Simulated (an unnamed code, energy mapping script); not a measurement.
**NaCrBr3 in a distorted perovskite structure: energy mapping under PBEsol+U (3.32 eV) (octahedra turned by 18°)**

Wanted: the magnetic order of NaCrBr3 in a distorted perovskite structure, its couplings and an estimate of its ordering temperature, by PBEsol+U (3.32 eV).

Method: PBEsol with U = 3.32 eV on Cr d, ortho-atomic projectors; plane waves, U on orthogonalised atomic orbitals unless named otherwise, collinear spin, no spin–orbit coupling, in the unnamed code.

Report form: the programs' logs are mostly left out.

### 1. The structure

The structure is tetragonal, space group P4/mbm (No. 127). The conventional cell has a = 6.985 Å, b = 6.985 Å, c = 5.193 Å, α = 90.00°, β = 90.00°, γ = 90.00°. Nearest to Na lie 8 Br at 3.09 to 3.49 Å. Cr has 6 Br at 2.60 Å nearest. Nearest to Br lie 2 Cr at 2.60 Å and 4 Na at 3.49 Å. Nearest to Br lie 2 Cr at 2.60 Å and 2 Na at 3.09 Å. perovskite prototype, lattice guessed from radii. Farther neighbours and most contacts between anions are not listed.

This cell was built for the study (perovskite prototype, lattice guessed from radii), not taken from an experiment; the compound need not form in this structure.

The parent cell was relaxed beforehand in the unnamed code under PBEsol with U = 3.15 eV on Cr d, ortho-atomic projectors, from parallel moments.

This cell differs from the relaxed one by: octahedra turned by 18°. The bonds from the magnetic cation to the anions keep their length, so the cell shrinks in the plane.

The U corrects the self-interaction that lets semilocal functionals spread d and f electrons too far. Its value here is typed, not computed.

### 2. A run to fix the orbital filling

A corrected shell can settle in several orbital fillings. One parallel run, with an occupation width a fifth wider than the orders use, therefore is to supply the occupation matrices. All orders start from them.

The input, input.yaml:

```yaml
crystal:
  lattice:
    - [4.9392995072, 4.9392995072, 0.0]
    - [-4.9392995072, 4.9392995072, 0.0]
    - [0.0, 0.0, 5.193486846]
  atoms:
    - { symbol: Na, position: [0.0, 0.5, 0.5] }
    - { symbol: Na, position: [0.5, 0.0, 0.5] }
    - { symbol: Cr, position: [0.0, 0.0, 0.0], spin: 3.0 }
    - { symbol: Cr, position: [0.5, 0.5, 0.0], spin: 3.0 }
    - { symbol: Br, position: [0.0, 0.0, 0.5] }
    - { symbol: Br, position: [0.5, 0.5, 0.5] }
    - { symbol: Br, position: [0.331229924, 0.168770076, 0.0] }
    - { symbol: Br, position: [0.668770076, 0.831229924, 0.0] }
    - { symbol: Br, position: [0.168770076, 0.668770076, 0.0] }
    - { symbol: Br, position: [0.831229924, 0.331229924, 0.0] }
magnetization:
  spin_polarized: true
kpoints:
  mp_grid: { grid: [5, 5, 7] }
hamiltonian:
  xc: pbesol
  hubbard:
    sites: [{ species: Cr, l: d, u_eff: 3.32 }]
    projectors: ortho-atomic
scf:
  occupations: { method: fermi_dirac, width: 0.06 }
output:
  eigenvalues: true
```

Started as:

```sh
$ dft run input.yaml --threads 4 --pin off --max-ram 8192MiB --backend cpu --events-out ev --progress --plain --runs-dir out
```

The job ended after 4.8 min (4 threads of Arm Neoverse N1, shared host; peak memory 2.5 GiB).

This step gave:

```yaml
final_state: ferromagnetic
electrons_in_the_corrected_shells: 4.772, 4.772 e
largest_moment: 3.688 μB
```

### 3. Parallel start in cell A (10 atoms)

The parallel order is the zero of energy for this cell and mesh.

This run holds the same structure in another cell (a 6.985 → 5.193 Å, c 5.193 → 6.985 Å).

The input, input.yaml:

```yaml
crystal:
  lattice:
    - [0.0, 0.0, 5.193486846]
    - [4.9392995072, 4.9392995072, 0.0]
    - [-4.9392995072, 4.9392995072, 0.0]
  atoms:
    - { symbol: Na, position: [0.5, 0.0, 0.5] }
    - { symbol: Na, position: [0.5, 0.5, 0.0] }
    - { symbol: Cr, position: [0.0, 0.0, 0.0], spin: 3.0 }
    - { symbol: Cr, position: [0.0, 0.5, 0.5], spin: 3.0 }
    - { symbol: Br, position: [0.5, 0.0, 0.0] }
    - { symbol: Br, position: [0.5, 0.5, 0.5] }
    - { symbol: Br, position: [0.0, 0.331229924, 0.168770076] }
    - { symbol: Br, position: [0.0, 0.668770076, 0.831229924] }
    - { symbol: Br, position: [0.0, 0.168770076, 0.668770076] }
    - { symbol: Br, position: [0.0, 0.831229924, 0.331229924] }
magnetization:
  spin_polarized: true
kpoints:
  mp_grid: { grid: [7, 5, 5] }
hamiltonian:
  xc: pbesol
  hubbard:
    sites:
      - { species: Cr, l: d, u_eff: 3.32 }
      - { site: 2, l: d, u_eff: 3.32, starting_ns: [{ spin: up, occupation_matrix: cr3_major }, { spin: down, occupation_matrix: cr3_minor }] }
      - { site: 3, l: d, u_eff: 3.32, starting_ns: [{ spin: up, occupation_matrix: cr4_major }, { spin: down, occupation_matrix: cr4_minor }] }
    projectors: ortho-atomic
    occupation_matrices:
      cr3_major:
        matrix:
          - [0.726, 0.0, 0.0, 0.0, 0.0]
          - [0.0, 0.994, 0.0, 0.0, 0.0]
          - [0.0, 0.0, 0.994, 0.0, 0.0]
          - [0.0, 0.0, 0.0, 0.816, 0.135]
          - [0.0, 0.0, 0.0, 0.135, 0.886]
      cr3_minor:
        matrix:
          - [0.119, 0.0, 0.0, 0.0, 0.0]
          - [0.0, 0.038, 0.0, 0.0, 0.0]
          - [0.0, 0.0, 0.038, 0.0, 0.0]
          - [0.0, 0.0, 0.0, 0.1, -0.038]
          - [0.0, 0.0, 0.0, -0.038, 0.062]
      cr4_major:
        matrix:
          - [0.726, 0.0, 0.0, 0.0, 0.0]
          - [0.0, 0.994, 0.0, 0.0, 0.0]
          - [0.0, 0.0, 0.994, 0.0, 0.0]
          - [0.0, 0.0, 0.0, 0.816, -0.135]
          - [0.0, 0.0, 0.0, -0.135, 0.886]
      cr4_minor:
        matrix:
          - [0.119, 0.0, 0.0, 0.0, 0.0]
          - [0.0, 0.038, 0.0, 0.0, 0.0]
          - [0.0, 0.0, 0.038, 0.0, 0.0]
          - [0.0, 0.0, 0.0, 0.1, 0.038]
          - [0.0, 0.0, 0.0, 0.038, 0.062]
scf:
  occupations: { method: fermi_dirac, width: 0.05 }
output:
  eigenvalues: true
```

Run time: 36 s. Hardware: 4 threads; peak memory 1.1 GiB.

Spin moment in the sphere by atom:

```csv
atom,spin moment in the sphere (μB)
Na1,0.00
Na2,0.00
Cr3,3.69
Cr4,3.69
Br5,-0.04
Br6,-0.04
Br7,-0.06
Br8,-0.06
Br9,-0.06
Br10,-0.06
```

The run ends ferromagnetic.

### 4. Order 2: compensated +−, cell A of 10 atoms

This order reverses 4 of the 4 neighbours at 4.94 Å, counted for an average magnetic atom.

Edit input.yaml of step 3 so:

```diff
@@ -9,3 +9,3 @@
     - { symbol: Cr, position: [0.0, 0.0, 0.0], spin: 3.0 }
-    - { symbol: Cr, position: [0.0, 0.5, 0.5], spin: 3.0 }
+    - { symbol: Cr, position: [0.0, 0.5, 0.5], spin: -3.0 }
     - { symbol: Br, position: [0.5, 0.0, 0.0] }
@@ -26,3 +26,3 @@
       - { site: 2, l: d, u_eff: 3.32, starting_ns: [{ spin: up, occupation_matrix: cr3_major }, { spin: down, occupation_matrix: cr3_minor }] }
-      - { site: 3, l: d, u_eff: 3.32, starting_ns: [{ spin: up, occupation_matrix: cr4_major }, { spin: down, occupation_matrix: cr4_minor }] }
+      - { site: 3, l: d, u_eff: 3.32, starting_ns: [{ spin: up, occupation_matrix: cr4_minor }, { spin: down, occupation_matrix: cr4_major }] }
     projectors: ortho-atomic
```

Elapsed: 75 s, on 4 threads; peak memory 1.1 GiB; 4.2 min of CPU time.

Spin moment in the sphere by atom:

| atom | spin moment in the sphere (μB) |
| --- | --- |
| Na1 | 0.00 |
| Na2 | 0.00 |
| Cr3 | 3.45 |
| Cr4 | -3.76 |
| Br5 | -0.01 |
| Br6 | 0.04 |
| Br7 | -0.02 |
| Br8 | -0.02 |
| Br9 | -0.02 |
| Br10 | -0.02 |

The run ends ferrimagnetic, 186.02 meV a magnetic atom above the parallel order of its cell, a difference that unlike orbital or electronic states can set, not exchange alone (energies taken at zero occupation width, not the printed F).

### 5. From energies to couplings

Each energy difference is a sum of couplings weighted by the pairs that the order reverses. A few near shells are fitted to the differences by least squares. Energies are those extrapolated to zero occupation width, not the free energies F.

The orders side by side; each is measured from the parallel order in the same cell and on the same mesh:

```
         order  atoms  energy (meV a magnetic atom)  moments (μB)  moments kept as typed  opposed neighbours at 4.94 Å
      parallel     10                          0.00          3.69                    yes                             0
compensated +−     10                        186.02  3.45 to 3.76                    yes                             4
```

Fitted to E = −Σ J e·e over ordered pairs of unit vectors (J > 0 favours parallel moments):

| pair | distance (Å) | neighbours | J (meV) |
| --- | --- | --- | --- |
| Cr–Cr | 4.94 | 4 | 23.3 |

### 6. Summary of results

- couplings: not to be trusted

**Reading.** Between the runs the occupations of the corrected shell change by more than 0.2 electrons in one orbital, or the parallel runs differ in their moments. Whether a run was caught in another orbital state or the shell answers to the reversal itself, the energy differences hold more than the exchange of fixed moments, so a Heisenberg reading is in doubt. The cell was built from a prototype and relaxed before the change was imposed without further relaxation; a distortion that needs a larger cell, or another structure that the compound may prefer, is not captured.

[Logs and program files are shortened in this print: banners, set-up blocks, solver, clock and traceback lines can be left out without a mark of their own.]

[Logs are printed without paths, hosts, clocks, repeated set-up lines and the standing remarks that a program may print on its own settings, such as how far it seeks lower states.]

[Hosts, paths, dates, database ids (printed as entryN), source tags and the programs' standing remarks are cut or masked in the printed files.]

[Where a cell is said to come from a database of computed structures, the database is the Materials Project.]
